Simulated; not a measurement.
# From PBEsol to G0W0: PtSeS (1T monolayer), part 2 of 2

Aim: the quasiparticle gap of PtSeS (1T monolayer), starting from PBEsol.

PBEsol, then G0W0 on it, plane waves, PAW. Known limits of the many-body steps: finite bands, screening cutoff and k mesh; no spin-orbit coupling in G0W0; no spin polarisation.

So far. Step 2 (Bands along the symmetry lines): Over mesh and path the gap is 1.557 eV, from k = (0.133, 0.133, 0.000) to k = (0.250, 0.000, 0.000). The least direct gap found is 1.674 eV, at k = (0.200, 0.000, 0.000). On the 6×6×1 mesh alone the same run gives 1.698 eV, so that mesh misses an edge of PBEsol: 1.698 − 1.557 = +0.141 eV. The program's warnings for this run: xc potential rough in thin density.

## 4. Spin-orbit coupling in PBEsol

This run has two-component orbitals with spin-orbit coupling.

This step: DFT, PBEsol with spin-orbit coupling, plane waves, PAW.

input.yaml

```yaml
crystal:
  lattice:
    - [3.5869349981, 0.0, 0.0]
    - [-1.793467499, 3.10637683, 0.0]
    - [0.0, 0.0, 28.3]
  atoms:
    - { symbol: Pt, position: [0.0, 0.0, 0.5024055174] }
    - { symbol: S, position: [0.3333333333, 0.6666666667, 0.5449548466] }
    - { symbol: Se, position: [0.6666666667, 0.3333333333, 0.4550451534] }
  periodic: [true, true, false]
kpoints:
  mp_grid: { grid: [6, 6, 1] }
  band_path:
    path:
      - [0.0, 0.0, 0.0]
      - [0.5, 0.0, 0.0]
      - [0.3333333333, 0.3333333333, 0.0]
      - [0.1333333333, 0.1333333333, 0.0]
      - [0.25, 0.0, 0.0]
      - [0.2, 0.0, 0.0]
    npoints: 1
hamiltonian:
  xc: pbesol
scf:
  occupations: { method: fixed }
  n_extra_bands: 10
magnetization:
  noncollinear: true
  spin_orbit: true
output:
  eigenvalues: true
```

Command:

```
$ dft run input.yaml --threads 4 --pin off --max-ram 17510MiB --backend cpu --events-out ev --progress --plain --runs-dir out
```

Numbers of over 12 decimals in the logs are rounded to 6 here.

The program printed:

```text
[...]
non-collinear run that drives no moment, with spin-orbit: no starting moment large enough to seed its density (crystal.atoms[].spin), no starting occupations that ask for one, no magnetisation constraint and no magnetic field, so the semilocal B_xc is pinned to zero
Crystal: 3 atoms, lattice volume = 315.329 Å³
Basis set: ecut = 420 eV, 6065 PW (Γ)
Bands: 50, of which v1, the nominal top of the filled ones, is band 40 counted from 1 (39 counted from 0)
Symmetry: 6 space group operations + 6 with time reversal
[...]
k-points: 7 of 36 (time reversal used)
Projection manifold: j_resolved (fully-relativistic pseudo-atomic orbitals)
[...]
SCF iter   1: F=—  HF=-18729.278547 eV  |F-HF|=—  |Δ(HF+E_count)|=         —  Δρ=4.04e-2  dr2=5.75e0  dr2_m=0.00e0 (ungated)  ethr=3.10e-3  |M|=0.00e0 ∫|m|=0.00e0 μB  |m|>n=0.0e0 m-floor=0.0e0 τ_xc=0.0e0  β_m=0.30  ⟨swp⟩=6.6  Hψ=1657  notcnv=0  defer=42
[...]
SCF iter  11: F=-18728.141741 eV  HF=-18728.141741 eV  |F-HF|=6.54e-8  |Δ(HF+E_count)|=   1.60e-8  Δρ=3.59e-6  dr2=6.94e-8  dr2_m=0.00e0 (ungated)  ethr=2.50e-10  |M|=0.00e0 ∫|m|=0.00e0 μB  |m|>n=0.0e0 m-floor=0.0e0 τ_xc=0.0e0  ⟨swp⟩=30.6  Hψ=2760  notcnv=0
SCF 1 converged in 11 iterations: F = -18728.141741 eV  dr2 = 6.94e-8
[...]
SCF converged after 11 iterations
Magnetization: |M| = 0.0000 μB,  M = (+0.0000, +0.0000, +0.0000) μB
Absolute magnetization: 0.0000 μB (∫|m|)
  site 0: m = (+0.0000, +0.0000, +0.0000) μB, |m| = 0.0000 μB  (R = 0.99 Å)
  site 1: m = (+0.0000, +0.0000, +0.0000) μB, |m| = 0.0000 μB  (R = 0.99 Å)
  site 2: m = (+0.0000, +0.0000, +0.0000) μB, |m| = 0.0000 μB  (R = 1.02 Å)
Free energy (F): -18728.141741 eV
[...]
Internal energy: -18728.141741 eV  (E = F + TS)
E sigma→0 (E₀):  -18728.141741 eV
Fermi energy:    -5.859216 eV
[...]
--- Band table (eV; the first three rows and the last of 7) ---
  k-point 0: bands = [... 36 lower, -6.2599, -6.2599, -5.9528, -5.9528, -2.8439, -2.8439, -2.7051, -2.7051, ... 6 higher]
  k-point 1: bands = [... 36 lower, -6.2724, -6.1047, -5.9162, -5.8683, -4.1487, -4.1156, -3.1418, -3.1323, ... 6 higher]
  k-point 2: bands = [... 36 lower, -6.9475, -6.8450, -6.4872, -6.3712, -3.9910, -3.9543, -3.1959, -3.1898, ... 6 higher]
  k-point 6: bands = [... 36 lower, -7.0832, -6.9258, -6.8234, -6.6240, -4.2777, -4.2745, -3.7997, -3.6934, ... 6 higher]
  ° read free of the cell's end (the report's vacuum.weakly_bound_levels)
```

It took 27 s on 4 threads of Arm Neoverse N1, shared host; peak memory 1.4 GiB; 1.7 min of CPU time.

This step gave:

| Quantity | Value |
| --- | --- |
| gap | 1.401 eV |
| valence top at | k = (0.133, 0.133, 0.000) |
| conduction bottom at | k = (0.250, 0.000, 0.000) |
| least direct gap | 1.528 eV |
| cell height | 28.3 Å |
| thickness between outer atoms | 2.544 Å |
| ionisation potential (top face) | 6.186 eV |
| electron affinity (top face) | 4.784 eV |

Over mesh and listed points the gap is 1.401 eV, from k = (0.133, 0.133, 0.000) to k = (0.250, 0.000, 0.000). The least direct gap found is 1.528 eV, at k = (0.200, 0.000, 0.000). On the 6×6×1 mesh alone the same run gives 1.582 eV, so that mesh misses an edge of PBEsol+SOC: 1.582 − 1.401 = +0.181 eV. PBEsol+SOC against PBEsol: 1.401 − 1.557 = −0.156 eV, with the same mesh, set of files (read in its fully relativistic form for the spin-orbit run) and cutoff, and both edges at the same k points. The spin-orbit run sees mesh and listed points alone, so its gap is an upper bound: the coupling can move an edge off these points, the more so as this crystal has no centre of inversion, and the change over the zone, its sign included where it is small, is not known.

## 5. Side by side

Each gap is the least one over the points named; times are wall times on shared hosts, not benchmarks. A G0W0 time includes the run's own self-consistent start. Runs with listed points see these and the mesh alone, so an edge that moves elsewhere is missed. Rows marked * are further runs, not shown as steps, whose inputs differ from the G0W0 step on the same start in the columns given; solver thresholds can differ too.

```csv
level,mesh,"files, cutoff","bands summed, screening",points,gap (eV),valence top,conduction bottom,least direct gap (eV),time
PBEsol,6×6×1,"soft_2 PAW, 420 eV",-,mesh and path,1.557,"(0.133, 0.133, 0.000)","(0.250, 0.000, 0.000)",1.674,8.1 s
PBEsol+SOC,6×6×1,"soft_2 PAW, 420 eV",-,mesh and listed points,1.401,"(0.133, 0.133, 0.000)","(0.250, 0.000, 0.000)",1.528,27 s
G0W0@PBEsol*,6×6×1,"soft_2 PAW, 420 eV","207, 41 eV",6 of 7 irreducible mesh points,2.634,"(0.167, 0.167, 0.000)","(0.333, 0.333, 0.000)",2.782,94 s
G0W0@PBEsol,6×6×1,"soft_2 PAW, 420 eV","485, 75 eV",6 of 7 irreducible mesh points,2.666,"(0.000, 0.167, 0.000)","(0.333, 0.333, 0.000)",2.813,8 min
```

## 6. Results

| Property | Result |
| --- | --- |
| PBEsol gap over mesh and path | 1.557 eV, from k = (0.133, 0.133, 0.000) to k = (0.250, 0.000, 0.000) |
| G0W0@PBEsol gap over 6 of 7 irreducible mesh points | 2.666 eV, from k = (0.000, 0.167, 0.000) to k = (0.333, 0.333, 0.000) |
| PBEsol+SOC gap over mesh and listed points | 1.401 eV |
| GW settings | 6×6×1 mesh, 465 empty bands, screening to 75 eV |
| known limits | finite bands, screening cutoff and k mesh; no spin-orbit coupling in G0W0; no spin polarisation |

What this shows: Over 6 of 7 irreducible mesh points the G0W0 gap is 2.666 eV, from k = (0.000, 0.167, 0.000) to k = (0.333, 0.333, 0.000). The PBEsol gap of this run on the mesh is 1.698 eV. The two states that bound the G0W0 gap lie that far apart at the start, so the correction of the gap is 2.666 − 1.698 = +0.968 eV. The valence state moves by −6.314 − (−5.992) = −0.322 eV and the conduction state by −3.648 − (−4.294) = +0.646 eV, on the run's own scale; how far single levels stand from their limit in bands is not shown. Over mesh and path, PBEsol puts the valence top at k = (0.133, 0.133, 0.000) and conduction bottom at k = (0.250, 0.000, 0.000), where no G0W0 correction was computed. The G0W0 gap over the whole zone is therefore not known from this run; at its settings it can only be equal to or under the 2.666 eV found, and no correction is carried over from another point. For the start itself the gap is 1.557 eV over mesh and path and 1.698 eV on the mesh of the G0W0 run. From 207 bands and 41 eV to 485 bands and 75 eV the gap moves by 2.666 − 2.634 = +0.032 eV; bands and screening cutoff rise together, so their parts are not told apart. The states that bound the gap change along the series, so no limit is drawn and it is not known. PBEsol+SOC against PBEsol: 1.401 − 1.557 = −0.156 eV, with the same mesh, set of files (read in its fully relativistic form for the spin-orbit run) and cutoff, and both edges at the same k points. The spin-orbit run sees mesh and listed points alone, so its gap is an upper bound: the coupling can move an edge off these points, the more so as this crystal has no centre of inversion, and the change over the zone, its sign included where it is small, is not known. What spin-orbit coupling does to the G0W0 levels was not computed, so no sum with the G0W0 gap is formed. The G0W0 runs are scalar-relativistic. The runs have no spin polarisation, and the cell holds Pt; whether a magnetic state lies lower is not shown here. Where d states form a band edge, one-shot GW is known to depend on its start; the orbital character of the edges was not analysed here. No pair of G0W0 runs that differ in the mesh alone is shown (6×6×1 is a supercell whose nearest images lie 22 Å apart), so the error from the mesh is not known here. G0W0 is shown with one set of atomic data (soft_2 PAW), so the error from the files is not known here.

[Paths, hosts, dates, memory and timing lines, banners, echoed tables and standing remarks are left out of the program output.]

[Logs are printed without paths, hosts, clocks, repeated set-up lines and the standing remarks that a program may print on its own settings, such as how far it seeks lower states.]

[Runs of the session that timed out or met a known fault of the program may be left out.]

[Cells called generated may have been cut or substituted from an entry of the Crystallography Open Database or the Materials Project.]

[Hosts, paths, dates, database ids (printed as entryN), source tags and the programs' standing remarks are cut or masked in the printed files.]
